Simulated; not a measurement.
# 5-layer 1T-CdF2 (AA) in a perpendicular field

Wanted: the out-of-plane response of the 5-layer 1T-CdF2 (AA). A positive field points along +c.

Calculated with an electronic-structure code; plane-wave DFT, PBE-D3(BJ), built-in PAW.

## 1. Starting point

The cell holds 15 atoms: 10 F and 5 Cd. Its edges and angles: a = 2.723 Å, b = 2.723 Å, c = 75.969 Å, α = 90.0°, β = 90.0°, γ = 120.0°. Regions: layer 1: 1T-CdF2, 3 atoms (2 F and 1 Cd); layer 2: 1T-CdF2, 3 atoms (2 F and 1 Cd); layer 3: 1T-CdF2, 3 atoms (2 F and 1 Cd); layer 4: 1T-CdF2, 3 atoms (2 F and 1 Cd); layer 5: 1T-CdF2, 3 atoms (2 F and 1 Cd). Vacuum lies along c.

## 2. Relaxing the slab

The starting cell is a guess, so the in-plane lattice and the atoms are relaxed first, with the slab cut off from its images along the normal.

File input.yaml:

```yaml
crystal:
  lattice:
    - [2.723288, 0.0, 0.0]
    - [-1.361644, 2.3584365898, 0.0]
    - [0.0, 0.0, 75.9690394767]
  atoms:
    - { symbol: F, position: [0.6666666667, 0.3333333333, 0.352117128] }
    - { symbol: Cd, position: [0.0, 0.0, 0.3674773847] }
    - { symbol: F, position: [0.3333333333, 0.6666666667, 0.3828376414] }
    - { symbol: F, position: [0.6666666667, 0.3333333333, 0.4183784357] }
    - { symbol: Cd, position: [0.0, 0.0, 0.4337386923] }
    - { symbol: F, position: [0.3333333333, 0.6666666667, 0.4490989491] }
    - { symbol: F, position: [0.6666666667, 0.3333333333, 0.4846397433] }
    - { symbol: Cd, position: [0.0, 0.0, 0.5] }
    - { symbol: F, position: [0.3333333333, 0.6666666667, 0.5153602567] }
    - { symbol: F, position: [0.6666666667, 0.3333333333, 0.5509010509] }
    - { symbol: Cd, position: [0.0, 0.0, 0.5662613077] }
    - { symbol: F, position: [0.3333333333, 0.6666666667, 0.5816215643] }
    - { symbol: F, position: [0.6666666667, 0.3333333333, 0.6171623586] }
    - { symbol: Cd, position: [0.0, 0.0, 0.6325226153] }
    - { symbol: F, position: [0.3333333333, 0.6666666667, 0.647882872] }
  periodic: [true, true, false]
kpoints:
  mp_grid: { grid: [12, 12, 1] }
hamiltonian:
  xc: pbe
  dispersion: d3bj
scf:
  occupations: { method: fermi_dirac, width: 0.05 }
  convergence: { dr2_threshold: 1.0e-09 }
relax:
  f_tol: 0.004
  max_steps: 90
  cell: {}
output:
  write_potential: true
  write_density: true
  volumetric_format: npy
```

Started as:

```sh
$ dft run input.yaml --threads 4 --pin off --max-ram 12288MiB --backend cpu --events-out ev --progress --plain --runs-dir out
```

Numbers of over 12 decimals in the logs are rounded to 6 here.

What it wrote:

```text
Warning: relax.cell: scf.convergence.dr2_threshold = 1e-9 eV is looser than the 1.42282791287e-10 eV advised for a relaxation that steers and ends on the stress (1e-10 eV for each atom of the cell: 15, times the square of relax.cell.stress_2d_tol = 0.05 N/m over 32.5 Å (the atoms' height at the walk's start and 5 Å past either face), 1.540e-2 GPa, over a crystal's default 0.05). What an SCF threshold leaves in a stress goes as its square root, and in the free energy as the threshold itself, and one threshold admits the most on a small cell: [figures from the program's tests cut] Set scf.convergence.dr2_threshold to 1.42282791287e-10 eV or tighter. [rest of the remark cut]
Engine: dft, aarch64-unknown-linux-gnu
Pseudopotentials: kind: paw
Pseudopotential: F, paw, valence charge 7, recommended cutoff 420 eV (normal), F.paw
Pseudopotential: Cd, paw, valence charge 20, recommended cutoff 420 eV (normal), Cd.paw
Functional definition: PBE
  parameter kappa = 0.804
  parameter beta = 0.066725
  exchange = pbe_x(kappa = kappa, mu = beta*pi^2/3)
  correlation = pbe_c(beta = beta)
Crystal: 15 atoms, lattice volume = 487.927 Å³
Basis set: ecut = 420 eV, 9631 PW (Γ), exchange–correlation on 40×40×1024 points (8 copies of the dense FFT grid, shifted against one another)
Bands: 102, of which v1, the nominal top of the filled ones, is band 85 counted from 1 (84 counted from 0)
Symmetry: 12 space group operations
Space group: P-3m1 (ITA 164), of the structure as read, at distance tolerance 7.9e-5 Å
k-points: 19 of 144
Non-local potential: F, projectors of the file, l = 0: 2, l = 1: 2, l = 2: 1
Non-local potential: Cd, projectors of the file, l = 0: 3, l = 1: 2, l = 2: 2, l = 3: 1
PAW form: soft (Blöchl's): semilocal exchange-correlation on the pseudo side does not see the compensation charge
PAW one-centre angular grid: F, 110 points (default); XC on 64 Gauss nodes
PAW one-centre angular grid: Cd, 590 points (default); XC on 64 Gauss nodes
Initial density: superposition of atomic densities (neutral atoms: chi_scale 0, normalization atom), corrected by the library's trained network
Initial wavefunctions: pseudopotential atomic-orbital guess
Functional: x = pbe(κ = 0.804, μ = 0.219515), c = pbe(β = 0.066725)
SCF iter   1: F=—  HF=-49337.947363 eV  |F-HF|=—  |Δ(HF+E_count)|=         —  Δρ=5.16e-3  dr2=9.97e-2  ethr=1.77e-3  ⟨swp⟩=14.1  Hψ=14154  notcnv=0  defer=75
preconditioner: auto → Resta (q_TF=auto, 2.289 Å⁻¹)  ε∞=2.1  [insulator: Δε(μ)=4.033 eV  Ē_g=17.931 eV  σ=0.050 eV  W_gap=1.00  n_scr=54 (ndim 8)  ℏωp=19.2 eV  f_vac=0.680  D(μ)=0.00/eV (n_scr^D=0)  ε∞_Penn≈2.1  vacuum switching on, ρ_ref=2.3e-2 e/Å³]
SCF iter   2: F=—  HF=-49337.920033 eV  |F-HF|=—  |Δ(HF+E_count)|=   2.73e-2  Δρ=2.10e-3  dr2=1.05e-2  ethr=5.87e-5  ⟨swp⟩=3.6  Hψ=5047  notcnv=0  defer=213
SCF iter   3: F=—  HF=-49337.917827 eV  |F-HF|=—  |Δ(HF+E_count)|=   2.21e-3  Δρ=7.45e-4  dr2=2.27e-3  ethr=6.17e-6  ⟨swp⟩=3.7  Hψ=4368  notcnv=0  defer=213
SCF iter   4: F=—  HF=-49337.917903 eV  |F-HF|=—  |Δ(HF+E_count)|=   7.61e-5  Δρ=2.00e-4  dr2=1.45e-4  ethr=1.33e-6  ⟨swp⟩=3.0  Hψ=3656  notcnv=0  defer=213
SCF iter   5: F=—  HF=-49337.917991 eV  |F-HF|=—  |Δ(HF+E_count)|=   8.76e-5  Δρ=4.95e-5  dr2=9.29e-6  ethr=8.53e-8  ⟨swp⟩=3.4  Hψ=4534  notcnv=0  defer=213
SCF iter   6: F=—  HF=-49337.919031 eV  |F-HF|=—  |Δ(HF+E_count)|=   1.04e-3  Δρ=3.27e-5  dr2=4.06e-6  ethr=5.46e-9  ⟨swp⟩=3.7  Hψ=4344  notcnv=0  defer=213
SCF iter   7: F=—  HF=-49337.919030 eV  |F-HF|=—  |Δ(HF+E_count)|=   5.78e-7  Δρ=7.75e-6  dr2=2.46e-7  ethr=2.39e-9  ⟨swp⟩=2.8  Hψ=3373  notcnv=0  defer=213
SCF iter   8: F=—  HF=-49337.919030 eV  |F-HF|=—  |Δ(HF+E_count)|=   4.16e-8  Δρ=1.86e-6  dr2=1.70e-8  ethr=1.45e-10  ⟨swp⟩=3.7  Hψ=4284  notcnv=0  defer=213
SCF iter   9: F=—  HF=-49337.919030 eV  |F-HF|=—  |Δ(HF+E_count)|=   1.70e-9  Δρ=8.61e-7  dr2=2.07e-9  ethr=1.00e-11  ⟨swp⟩=3.5  Hψ=4466  notcnv=0  defer=213
SCF iter  10: F=-49337.919030 eV  HF=-49337.919030 eV  |F-HF|=9.31e-10  |Δ(HF+E_count)|=  6.04e-10  Δρ=2.12e-7  dr2=1.10e-10  ethr=1.00e-12  ⟨swp⟩=12.3  Hψ=15657  notcnv=0
SCF 1 converged in 10 iterations: F = -49337.919030 eV  dr2 = 1.10e-10
  greatest PAW one-centre occupation: 1.002 electrons in one spin orbital (limit 2), on the Cd atom at site 7 (counted from 0), in its partial waves of l = 1
relax step   1: F+E_penalty+E_count = -49337.91903035 eV  Δ(F+E_penalty+E_count) = +0.000e0 eV  max|allowed force component| = 7.137e0 eV/Å  Δτ_max = 0.0000 Å  P = +298.045 N/m  Ω = 487.927 Å³  fix = [c, alpha, beta]  reactions: c +0.000 N/m  (10 SCF iters, accepted)
Crystal: 15 atoms, lattice volume = 536.572 Å³
Basis set: ecut = 420 eV, 10561 PW (Γ), exchange–correlation on 40×40×1024 points (8 copies of the dense FFT grid, shifted against one another)
Initial density: handed on by an earlier stage of this run
Initial wavefunctions: those handed on with the density
iter 1 solved again at ethr=5.55e-4 eV; its pass at ethr=3.10e-3 eV (dr2=9.44e-1 eV) is discarded
SCF iter   1: F=—  HF=-49351.140626 eV  |F-HF|=—  |Δ(HF+E_count)|=         —  Δρ=1.68e-2  dr2=9.43e-1  ethr=5.55e-4  ⟨swp⟩=4.9  Hψ=14522  notcnv=0  defer=16
preconditioner: auto → Resta (q_TF=auto, 2.253 Å⁻¹)  ε∞=2.2  [insulator: Δε(μ)=3.545 eV  Ē_g=16.734 eV  σ=0.050 eV  W_gap=1.00  n_scr=54 (ndim 8)  ℏωp=18.3 eV  f_vac=0.681  D(μ)=0.00/eV (n_scr^D=0)  ε∞_Penn≈2.2  vacuum switching on, ρ_ref=2.0e-2 e/Å³]
SCF iter   2: F=—  HF=-49350.809001 eV  |F-HF|=—  |Δ(HF+E_count)|=   3.32e-1  Δρ=3.99e-3  dr2=8.92e-2  ethr=5.55e-4  ⟨swp⟩=3.7  Hψ=4822  notcnv=0  defer=73
SCF iter   3: F=—  HF=-49350.780340 eV  |F-HF|=—  |Δ(HF+E_count)|=   2.87e-2  Δρ=1.57e-3  dr2=1.01e-2  ethr=5.24e-5  ⟨swp⟩=3.9  Hψ=4338  notcnv=0  defer=121
SCF iter   4: F=—  HF=-49350.779088 eV  |F-HF|=—  |Δ(HF+E_count)|=   1.25e-3  Δρ=4.71e-4  dr2=6.42e-4  ethr=5.95e-6  ⟨swp⟩=3.1  Hψ=3884  notcnv=0  defer=128
SCF iter   5: F=—  HF=-49350.779514 eV  |F-HF|=—  |Δ(HF+E_count)|=   4.25e-4  Δρ=1.39e-4  dr2=6.55e-5  ethr=3.78e-7  ⟨swp⟩=3.0  Hψ=3663  notcnv=0  defer=128
SCF iter   6: F=—  HF=-49350.779186 eV  |F-HF|=—  |Δ(HF+E_count)|=   3.28e-4  Δρ=4.30e-5  dr2=6.28e-6  ethr=3.85e-8  ⟨swp⟩=3.2  Hψ=4162  notcnv=0  defer=128
SCF iter   7: F=—  HF=-49350.779694 eV  |F-HF|=—  |Δ(HF+E_count)|=   5.08e-4  Δρ=1.70e-5  dr2=8.76e-7  ethr=3.70e-9  ⟨swp⟩=3.6  Hψ=4045  notcnv=0  defer=128
SCF iter   8: F=—  HF=-49350.779694 eV  |F-HF|=—  |Δ(HF+E_count)|=   1.52e-7  Δρ=4.19e-6  dr2=5.72e-8  ethr=5.15e-10  ⟨swp⟩=3.6  Hψ=3970  notcnv=0  defer=128
[...]
relax step  31: F+E_penalty+E_count = -49361.59322595 eV  Δ(F+E_penalty+E_count) = +1.573e-3 eV  max|allowed force component| = 8.187e-4 eV/Å  Δτ_max = 0.0144 Å  P = +0.027 N/m  Ω = 823.246 Å³  energy of the carried Pulay correction = -1.921e-3 eV  fix = [c, alpha, beta]  reactions: c +0.000 N/m  (9 SCF iters, accepted)
iter 1 solved again at ethr=2.33e-6 eV; its pass at ethr=3.10e-3 eV (dr2=3.96e-3 eV) is discarded
SCF iter   1: F=—  HF=-49361.594471 eV  |F-HF|=—  |Δ(HF+E_count)|=         —  Δρ=1.58e-5  dr2=2.39e-7  ethr=2.33e-6  ⟨swp⟩=5.7  Hψ=16993  notcnv=0  defer=2
eigensolver tolerance schedule: the retry pair's looser diagonalisation over-reported the residual by 16533.13 of it (diagonalisation noise at an unbounded share of the residual, at the tolerance the schedule requests for it); recorded, not acted on — ethr = c·dr2/N_el stays at c = 1.0e-1
preconditioner: auto → Resta (q_TF=auto, 2.098 Å⁻¹)  ε∞=2.0  [insulator: Δε(μ)=3.226 eV  Ē_g=14.606 eV  σ=0.050 eV  W_gap=1.00  n_scr=116 (ndim 8)  ℏωp=14.8 eV  f_vac=0.722  D(μ)=0.00/eV (n_scr^D=0)  ε∞_Penn≈2.0  vacuum switching on, ρ_ref=1.5e-2 e/Å³]
SCF iter   2: F=—  HF=-49361.595074 eV  |F-HF|=—  |Δ(HF+E_count)|=   6.03e-4  Δρ=7.74e-6  dr2=1.12e-7  ethr=1.41e-10  ⟨swp⟩=5.1  Hψ=7119  notcnv=0
SCF iter   3: F=—  HF=-49361.595145 eV  |F-HF|=—  |Δ(HF+E_count)|=   7.08e-5  Δρ=3.85e-6  dr2=1.29e-8  ethr=6.61e-11  ⟨swp⟩=2.2  Hψ=2542  notcnv=0
iter 4 met the thresholds in force, and the SCF goes on: an eigenvalue changes by 6.23 meV, over its tolerance of 1.05 meV (output.eigenvalues, Limitations)
SCF iter   4: F=-49361.595183 eV  HF=-49361.595183 eV  |F-HF|=6.81e-7  |Δ(HF+E_count)|=   3.81e-5  Δρ=3.87e-7  dr2=6.52e-10  ethr=1.00e-12  ⟨swp⟩=20.2  Hψ=18417  notcnv=0
iter 5 met the thresholds in force, and the SCF goes on: an eigenvalue changes by 4.15 meV, over its tolerance of 1.03 meV (output.eigenvalues, Limitations)
SCF iter   5: F=-49361.595183 eV  HF=-49361.595183 eV  |F-HF|=5.91e-8  |Δ(HF+E_count)|=   6.21e-7  Δρ=1.41e-7  dr2=9.14e-11  ethr=1.00e-12  ⟨swp⟩=11.4  Hψ=12447  notcnv=0
Mixer restart at iter 5: flushing history
SCF iter   6: F=-49361.595183 eV  HF=-49361.595183 eV  |F-HF|=1.86e-9  |Δ(HF+E_count)|=   5.78e-8  Δρ=1.76e-7  dr2=2.18e-10  ethr=1.00e-12  ⟨swp⟩=9.3  Hψ=11854  notcnv=0
SCF 32 converged in 6 iterations: F = -49361.595183 eV  dr2 = 2.18e-10
relax step  32: F+E_penalty+E_count = -49361.59518349 eV  Δ(F+E_penalty+E_count) = -1.958e-3 eV  max|allowed force component| = 8.607e-4 eV/Å  Δτ_max = 0.0000 Å  P = +0.041 N/m  Ω = 823.246 Å³  fix = [c, alpha, beta]  reactions: c +0.000 N/m  stress off target by 4.12e-2 N/m on what of the cell is left free  SCF on the basis re-selected at this cell (its energy is not comparable with the rows above)  (6 SCF iters)
basis re-selected at this cell: Δ(F+E_penalty+E_count) = -1.958e-3 eV, ΔP = +0.014 N/m vs the last step (what re-selecting the basis moved, of the pressure what is left beyond the Pulay correction that the steps carried, after the strain that the cell walked since its last selection, with what the two solves' SCF thresholds leave and, on support functions, any second-order correction that the steps lacked; it is no m [...]
WARN: The output density's exchange-correlation potential varies sharply where the density is thin. Do not read a vacuum level from v_tot or v_xc, or from such a field of the output density. On a cell that repeats whose density bears no net charge and no dipole along the vacuum's axis use v_es (v_loc + v_h of the components); under efield.dipole_correction with no amplitude use v_es + v_field, which holds any externa [...]
SCF converged after 6 iterations
an eigenvalue changed by more than its tolerance at an iteration that met the thresholds in force, so the SCF went on 2 times, its first undamped step at iteration 5: the last check found none over its tolerance
Free energy (F): -49361.595183 eV
Harris-Foulkes:  -49361.595183 eV  (|F-HF|=1.86e-9)
Internal energy: -49361.595183 eV  (E = F + TS)
E sigma→0 (E₀):  -49361.595183 eV
Fermi energy:    -7.040477 eV
--- Per-component energies (eV) ---
  E_band       = -4984.648195
  E_kinetic    = 4584.574815
  E_local      = -2925541.646066  (includes V_loc(G=0)·N_el)
  E_nonlocal   = 918.369877
  E_hartree    = 1460280.032270
  E_xc         = -1673.988615
  E_vxc        = -2120.307518  (∫ρ·V_xc dr)
  E_paw        = -22436.481575  (= ΣΔE_a)
  E_vpaw       = -3385.720168  (= ΣTr[D̂ρ^β])
  E_aug_tail   = 0.020655  (compensation charges beyond the density's cutoff)
  E_ewald      = 1434509.430898
  E_disp       = -1.907442  (pairwise vdW)
  E_smearing   = -0.000000  (= −TS)
  E_closure    = 0.000000  (closes the sum)
  Σ components = -49361.595183   (vs F -49361.595183, Δ=0.00e0)
--- Forces (eV/Å), atoms counted from 1 ---
  atom   1  F     -0.00000000     0.00000000    -0.00086069
  atom   2  Cd    -0.00000000     0.00000000     0.00000601
  atom   3  F     -0.00000000    -0.00000000     0.00054899
  atom   4  F      0.00000000     0.00000000    -0.00021398
  atom   5  Cd     0.00000000    -0.00000000     0.00040908
  atom   6  F      0.00000000    -0.00000000     0.00022344
  atom   7  F      0.00000000     0.00000000    -0.00038665
  atom   8  Cd     0.00000000     0.00000000     0.00000000
  atom   9  F     -0.00000000    -0.00000000     0.00038665
  atom  10  F      0.00000000     0.00000000    -0.00022344
  atom  11  Cd    -0.00000000    -0.00000000    -0.00040908
  atom  12  F     -0.00000000    -0.00000000     0.00021398
  atom  13  F     -0.00000000     0.00000000    -0.00054899
  atom  14  Cd    -0.00000000    -0.00000000    -0.00000601
  atom  15  F      0.00000000    -0.00000000     0.00086069
  max |Σ_I F_I| component: 8.38e-18 eV/Å
--- 2D stress c σ (N/m, compression-positive) ---
        0.041155      -0.000000      -0.000000
        0.000000       0.041155      -0.000000
       -0.000000      -0.000000       0.000000
  P = ½ c Tr σ = 0.0412 N/m
--- Band table (eV; the first three rows and the last of 19) ---
  k-point 0: bands = [... 81 lower, -8.7966, -8.7966, -8.7781, -8.7781, -5.5384, -5.2651, -4.8643, -4.3926, ... 13 higher]
  k-point 1: bands = [... 81 lower, -8.8784, -8.8438, -8.8108, -8.7908, -5.3025, -5.0501, -4.6752, -4.2290, ... 13 higher]
  k-point 2: bands = [... 81 lower, -8.9195, -8.8747, -8.8374, -8.8141, -4.6800, -4.4734, -4.1584, -3.7746, ... 13 higher]
  k-point 18: bands = [... 81 lower, -8.9746, -8.9746, -8.9000, -8.9000, -1.2270, -1.1459, -1.0225, -0.8744, ... 13 higher]
  ° read free of the cell's end (the report's vacuum.weakly_bound_levels)
  °? not known for the slab's own: over its row's bound_up_to_ev there, or no deeper under its free states than its continued_xc_part_ev in size
--- Relaxed structure (28 steps of the walk, 28 accepted, 4 SCFs on fresh bases) ---
  F+E_penalty+E_count = -49361.59518349 eV   max|allowed force component| = 8.607e-4 eV/Å   (the final SCF, on the basis selected at the relaxed cell)
  cell:  # Å, volume = 823.2455 Å³
    - [3.537375, 0.0, 0]
    - [-1.768687, 3.063456, 0]
    - [0, 0, 75.9690394767]
  atoms:
    - { symbol: F, position: [0.666667, 0.333333, 0.375241] }
    - { symbol: Cd, position: [4.328079011944987e-17, 0, 0.388439] }
    - { symbol: F, position: [0.333333, 0.666667, 0.401522] }
    - { symbol: F, position: [0.666667, 0.333333, 0.431233] }
    - { symbol: Cd, position: [2.18473790744415e-17, 0, 0.444320] }
    - { symbol: F, position: [0.333333, 0.666667, 0.457400] }
    - { symbol: F, position: [0.666667, 0.333333, 0.486920] }
    - { symbol: Cd, position: [0, 0, 0.5] }
    - { symbol: F, position: [0.333333, 0.666667, 0.513080] }
    - { symbol: F, position: [0.666667, 0.333333, 0.542600] }
    - { symbol: Cd, position: [-2.1847379074439376e-17, 0, 0.555680] }
    - { symbol: F, position: [0.333333, 0.666667, 0.568767] }
    - { symbol: F, position: [0.666667, 0.333333, 0.598478] }
    - { symbol: Cd, position: [-4.3280790119447756e-17, 0, 0.611561] }
    - { symbol: F, position: [0.333333, 0.666667, 0.624759] }
```

Run time: 14 min. Hardware: 4 threads of Arm Neoverse V1, shared host; peak memory 2.5 GiB; 56 min of CPU time.

Relaxation path (22 of 32):

```tsv
step	energy less that of the first step (eV)	largest force component (eV/Å)	volume (Å³)
1	0.0000	7.1367	487.93
2	-12.8607	2.7958	536.57
4	-19.0660	0.2032	641.73
5	-19.1208	0.0333	656.34
7	-19.1300	0.0358	654.49
8	-19.1299	0.0183	654.81
10	-19.1298	0.0053	655.10
11	-19.1297	0.0009	655.23
13	-22.4524	0.2635	711.90
14	-22.9098	0.2131	772.06
16	-22.9595	0.0229	779.79
17	-22.9793	0.0183	780.34
19	-23.0089	0.0119	781.79
20	-23.0083	0.0149	783.17
22	-23.0089	0.0010	783.06
23	-23.0086	0.0003	783.21
25	-23.6218	0.0625	806.82
26	-23.6145	0.0339	823.72
28	-23.6234	0.0023	821.22
29	-23.6234	0.0009	821.25
31	-23.6742	0.0008	823.25
32*	-23.6762	0.0009	823.25
```

Relaxation steps marked * repeat the geometry before them on a plane-wave basis chosen anew for their cell, so energy and pressure can jump there. Other such steps can lie between the rows shown.

Forces are held to the 12 operations that the run works with; a distortion that breaks them can't arise in this run.

```tsv
cell as run	before	after	change
a (Å)	2.723	3.537	+29.9 %
b (Å)	2.723	3.537	+29.9 %
```

The atoms that moved most (Å, along periodic axes as changes of fractional coordinates times the final cell, across vacuum about the mean position):

```tsv
atom	dx	dy	dz	length
F1	0.000	0.000	1.757	1.757
F15	0.000	0.000	-1.757	1.757
Cd14	0.000	0.000	-1.592	1.592
Cd2	0.000	0.000	1.592	1.592
F3	0.000	0.000	1.419	1.419
F13	0.000	0.000	-1.419	1.419
F12	0.000	0.000	-0.977	0.977
F4	0.000	0.000	0.977	0.977
```

Final coordinates:

```cif
data_structure
_symmetry_space_group_name_H-M 'P 1'
_symmetry_Int_Tables_number 1
_cell_length_a 3.5374
_cell_length_b 3.5374
_cell_length_c 75.9690
_cell_angle_alpha 90.000
_cell_angle_beta 90.000
_cell_angle_gamma 120.000
_cell_volume 823.25
loop_
_atom_site_label
_atom_site_type_symbol
_atom_site_fract_x
_atom_site_fract_y
_atom_site_fract_z
_atom_site_occupancy
F1 F 0.66667 0.33333 0.37524 1
Cd2 Cd 0.00000 0.00000 0.38844 1
F3 F 0.33333 0.66667 0.40152 1
F4 F 0.66667 0.33333 0.43123 1
Cd5 Cd 0.00000 0.00000 0.44432 1
F6 F 0.33333 0.66667 0.45740 1
F7 F 0.66667 0.33333 0.48692 1
Cd8 Cd 0.00000 0.00000 0.50000 1
F9 F 0.33333 0.66667 0.51308 1
F10 F 0.66667 0.33333 0.54260 1
Cd11 Cd 0.00000 0.00000 0.55568 1
F12 F 0.33333 0.66667 0.56877 1
F13 F 0.66667 0.33333 0.59848 1
Cd14 Cd 0.00000 0.00000 0.61156 1
F15 F 0.33333 0.66667 0.62476 1
```

Numbers from this step:

```yaml
gap_on_the_k_mesh: 3.226 eV
```

The lattice constant a goes from 2.723 to 3.537 Å.

[end of part 1 of 4]

[Logs are printed without paths, hosts, clocks, repeated set-up lines and the standing remarks that a program may print on its own settings, such as how far it seeks lower states.]

[Hosts, paths, dates, database ids (printed as entryN), source tags and the programs' standing remarks are cut or masked in the printed files.]

[Maps of the electrostatic potential energy from the program leave out the sawtooth potential of an applied field or a dipole correction, so their vacuum need not be flat; planar profiles and work functions include it.]
